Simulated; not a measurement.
# How settings change the result for wurtzite SiC, size series (36 atoms), part 2 of 2

Aim: see how far forces, energy, pressure and gap of wurtzite SiC, size series (36 atoms) move when the settings change, and what each change costs. A setting counts as converged where the r.m.s. difference of forces stays under 1 % of the r.m.s. force.

Kohn-Sham DFT, PBE, PAW (set soft_2), plane waves.

The cell: 18 Si and 18 C. The cell is under 6 Å thick along one periodic direction.

So far. Step 8 (Accuracy high): Forces differ from the reference by 0.005 meV/Å r.m.s., 0.0038 % of their size, well within a tolerance of 1 %. Step 9 (Another try, on a changed input): The fault in the input: a hybrid on a k-mesh with support functions (hamiltonian.xc = "hse06", kpoints.mp_grid.grid = [2, 1, 1] and support_functions.accuracy = "low"). The fix is to run the hybrid at Γ alone.

## 11. What the reference run shows (continued)

Valence density in the ac plane at fractional y = 0.222, with atoms of C and Si within 0.2 Å of it. It is the smooth field of the valence electrons, not physical close to the nuclei.

Ten even steps from '0' (0.1 e/Å³) to '9' (1.8 e/Å³), each cell a mean:
```
11221110111211100111211100
00000000000000000000000000
00000000000000000000000000
10000011100000011100000111
11101122211011122211011122
22101222221002222221012222
21001221221001211220002211
11001110111001100110001100
01222100012221000012221000
02443100013442000013431000
13675100024763100126752000
26997310137996210148984100
36997411147996311258985211
24664311135654211235653211
```
Columns run along a (9.2 Å), rows up along c (5.0 Å). Atoms in or near the plane, at fractional coordinates: C at (0.11, 0.12), Si at (0.11, 0.50), C at (0.44, 0.12), Si at (0.44, 0.50), C at (0.78, 0.12), Si at (0.78, 0.50).

Mean Löwdin charges: C -1.02, Si +1.10 e (they miss 1.0 % of the electrons, so they add up to more than the cell's charge). Mean Bader charges: C -2.81, Si +2.81 e. The largest share in the top eV of filled states is C p (87 % of the projected weight), and in the lowest eV of empty states Si p (64 % of the projected weight).

## 12. Structure statistics

These statistics describe the geometry on which the runs were made.

Density 3.22 g/cm³, 10.34 Å³ an atom.

Pair distribution functions g(r), in bins of 0.1 Å:

```
r (Å)  total    C-C   C-Si  Si-Si
 1.75   0.00   0.00   0.00   0.00
 1.85   9.36   0.00  18.70   0.00
 1.95   0.00   0.00   0.00   0.00
 2.05   0.00   0.00   0.00   0.00
 2.15   0.00   0.00   0.00   0.00
 2.25   0.00   0.00   0.00   0.00
 2.35   0.00   0.00   0.00   0.00
 2.45   0.00   0.00   0.00   0.00
 2.55   0.00   0.00   0.00   0.00
 2.65   0.00   0.00   0.00   0.00
 2.75   0.00   0.00   0.00   0.00
 2.85   0.00   0.00   0.00   0.00
 2.95   0.00   0.00   0.00   0.00
 3.05  10.40  20.90   0.00  20.90
 3.15   0.82   0.00   1.63   0.00
 3.25   0.00   0.00   0.00   0.00
 3.35   0.00   0.00   0.00   0.00
 3.45   0.00   0.00   0.00   0.00
 3.55   0.00   0.00   0.00   0.00
 3.65   5.64   0.00  11.30   0.00
 3.75   0.00   0.00   0.00   0.00
 3.85   0.00   0.00   0.00   0.00
 3.95   0.00   0.00   0.00   0.00
 4.05   0.00   0.00   0.00   0.00
 4.15   0.00   0.00   0.00   0.00
 4.25   0.00   0.00   0.00   0.00
 4.35   2.58   5.16   0.00   5.16
 4.45   2.52   0.00   5.04   0.00
 4.55   0.00   0.00   0.00   0.00
 4.65   0.00   0.00   0.00   0.00
 4.75   3.29   0.00   6.59   0.00
 4.85   0.00   0.00   0.00   0.00
 4.95   0.00   0.00   0.00   0.00
 5.05   0.65   1.30   0.00   1.30
 5.15   0.00   0.00   0.00   0.00
 5.25   0.00   0.00   0.00   0.00
 5.35   5.22  10.40   0.00  10.40
 5.45   0.00   0.00   0.00   0.00
 5.55   0.00   0.00   0.00   0.00
 5.65   2.30   0.00   4.60   0.00
 5.75   0.00   0.00   0.00   0.00
 5.85   0.00   0.00   0.00   0.00
 5.95   3.50   5.63   1.38   5.63
 6.05   0.00   0.00   0.00   0.00
```

Bonds by pair of elements; cutoffs follow the first minimum of g(r), held within bounds set by covalent radii, and pairs that aren't listed don't count as bonded:

```csv
pair A-B,cutoff (Å),bonds,mean length (Å),spread (Å),shortest (Å),B about A,A about B
C-Si,2.27,72,1.89,0.004,1.89,4,4
```

How many atoms have how many bonded neighbours:

| element | mean | 4 |
| --- | --- | --- |
| C | 4 | 18 |
| Si | 4 | 18 |

Rings of the network by King's shortest-path rule, up to 12 atoms, one path for each pair of neighbours; H, halogens, alkali and alkaline-earth atoms are left out, and the last column divides by all other atoms, bonded or not:

```csv
ring size (atoms),rings,per network atom
6,71,1.97
```

Counting bonds as in the table, all C atoms have 4 and all Si atoms have 4 bonded neighbours. All rings counted have 6 atoms.

Local excerpt of 18 atoms (numbers count through the whole input) about Si1, which bears the longest force; x, y, z are measured from there.

```csv
atom,x,y,z,distance (Å),bonds,Löwdin charge (e),Fx,Fy,Fz (eV/Å)
Si1,0.00,0.00,0.00,0.00,4,1.10,0.000,0.000,0.234
C2,0.00,1.78,0.63,1.88,4,-1.02,0.000,0.000,-0.234
C34,-1.54,-0.89,0.63,1.88,4,-1.02,0.000,0.000,-0.234
C10,1.54,-0.89,0.63,1.88,4,-1.02,0.000,0.000,-0.234
C4,0.00,0.00,-1.89,1.89,4,-1.02,0.000,0.000,-0.234
Si5,-1.54,2.66,0.00,3.08,4,1.10,0.000,0.000,0.234
Si17,1.54,2.66,0.00,3.08,4,1.10,0.000,0.000,0.234
Si33,-1.54,-2.66,0.00,3.08,4,1.10,0.000,0.000,0.234
Si9,1.54,-2.66,0.00,3.08,4,1.10,0.000,0.000,0.234
Si13,3.08,0.00,0.00,3.08,4,1.10,0.000,0.000,0.234
Si25,-3.08,0.00,0.00,3.08,4,1.10,0.000,0.000,0.234
Si3,0.00,1.78,-2.52,3.09,4,1.10,0.000,0.000,0.234
Si3,0.00,1.78,2.52,3.09,4,1.10,0.000,0.000,0.234
Si35,-1.54,-0.89,-2.52,3.09,4,1.10,0.000,0.000,0.234
Si35,-1.54,-0.89,2.52,3.09,4,1.10,0.000,0.000,0.234
Si11,1.54,-0.89,-2.52,3.09,4,1.10,0.000,0.000,0.234
Si11,1.54,-0.89,2.52,3.09,4,1.10,0.000,0.000,0.234
C4,0.00,0.00,3.16,3.16,4,-1.02,0.000,0.000,-0.234
```

The column of bonds counts only the pairs C-Si within 2.27 Å; other neighbours, such as metal atoms beside each other in a compound, aren't counted, and periodic images can show an atom twice.

## 13. Summary of results

```json
{
  "free energy per atom": "-443.4490 eV/atom",
  "density": "3.219 g/cm³",
  "pressure": "4.23 GPa",
  "r.m.s. force component": "0.1353 eV/Å",
  "gap (highest filled to lowest empty level)": "2.178 eV",
  "wall time of the 7 DFT runs": "2.6 min"
}
```

**Reading.** Tightening the reference moves its forces by 0.0038 % with the preset high at the same cutoff, within the tolerance. No finished run tests a higher cutoff or a denser k-mesh on its own, so convergence there is open. Of the other numerical variants, support functions medium (0.34 %), cutoff 300 eV (0.58 %) and cutoff 350 eV (1.00 %) stay within 1 % of the reference; Γ point alone (180 %) lies over 1 %. The change to dispersion D3(BJ) moves the forces by 0.36 meV/Å r.m.s. (0.27 %). Differences between support functions and plane waves include what basis error the plane-wave run still has.

Between filled and empty levels lie 2.18 eV on the run's k-points; the mesh holds the band edges only if they fold onto it, so the gap at this level can be narrower or closed, while semilocal functionals tend to narrow gaps against experiment. Counting bonds as in the table, all C atoms have 4 and all Si atoms have 4 bonded neighbours.

What to keep in mind: The geometry was built by rule and isn't relaxed at this level: its force components are 0.14 eV/Å r.m.s. The pressure of 4.2 GPa shows the cell to be compressed for this functional.

Wall times in the study that this comes from, which may hold more runs than are used here (SiC, 36 atoms), all on 4 threads of Arm Neoverse V1, shared host:

| run | level | k-mesh | cutoff | runs | wall time |
| --- | --- | --- | --- | --- | --- |
| SCF and DOS | PBE | 1×1×2 | 420 eV | 2 | 2.5 to 95 s each |
| SCF and DOS (altered settings) | PBE | 1×1×2 | 300 eV | 1 | 1.5 s |
| SCF and DOS (altered settings) | PBE | 1×1×1 | 420 eV | 1 | 1.4 s |
| SCF and DOS | PBE | 1×1×2 | 350 eV | 1 | 1.8 s |
| SCF | PBE, medium-accuracy support functions | 1×1×2 | 420 eV | 1 | 49 s |
| SCF and DOS | PBE+D3(BJ) | 1×1×2 | 420 eV | 1 | 2.2 s |

[Logs are printed without paths, hosts, clocks, repeated set-up lines and the standing remarks that a program may print on its own settings, such as how far it seeks lower states.]

[Hosts, paths, dates, database ids (printed as entryN), source tags and the programs' standing remarks are cut or masked in the printed files.]
